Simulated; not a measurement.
Computed results, one entry a study.

### Ni in Cu(100), 2x2: scattering by a point defect

The cell holds 56 atoms: 55 Cu and 1 Ni. Cell: a = 5.112 Å, b = 5.112 Å, c = 25.305 Å, α = 90.0°, β = 90.0°, γ = 90.0°. It derives from Cu. Regions: lead, 32 atoms (32 Cu); scattering region, 24 atoms (23 Cu and 1 Ni). The structure is stacked along c, and the current runs across the ab planes.

```yaml
method: plane-wave DFT, PBE, PAW files, collinear spin; relaxation with the lead's layers held; PAW set soft_1 (and 2 further levels or steps)
program: unnamed code
settings_of_one_run: cutoff 420 eV, 4×4×1 k-mesh, Fermi-Dirac occupations, smearing width 0.1 eV, face Cu(100), defect Ni, site substitutional, lateral cell 2x2, PAW set soft 1, starting moments on Ni, summing to 1 μB
cost: 3 runs, 58 min in all on 8 threads of Arm Neoverse N1, shared host (the runs of this entry)
notes: The program’s warnings: seeded moment not kept, slots ram shed and symmetry narrowed by constraints. One magnetic start was tried, and the two spins conduct in parallel without mixing.
share_of_channels_that_pass_rigid: 0.949
area_resistance_rigid: 0.0503 fΩ m²
resistivity_per_at_from_the_area_resistance_times_3_over_4_rigid: 0.835 µΩ cm
share_of_channels_that_pass_relaxed: 0.940
area_resistance_relaxed: 0.0585 fΩ m²
resistivity_per_at_from_the_area_resistance_times_3_over_4_relaxed: 0.971 µΩ cm
```

The plane of defects adds 0.059 fΩ m². Scaled to one atomic per cent that is 1.3 µΩ cm as it stands and 0.97 with the factor 3/4 for isotropic scattering on a spherical Fermi surface. These are rough estimates of the dilute value, not bounds. One Ni in each 2x2 cell reflects 6.0 % of the lead's channels.

[Logs are printed without paths, hosts, clocks, repeated set-up lines and the standing remarks that a program may print on its own settings, such as how far it seeks lower states.]

[Hosts, paths, dates, database ids (printed as entryN), source tags and the programs' standing remarks are cut or masked in the printed files.]
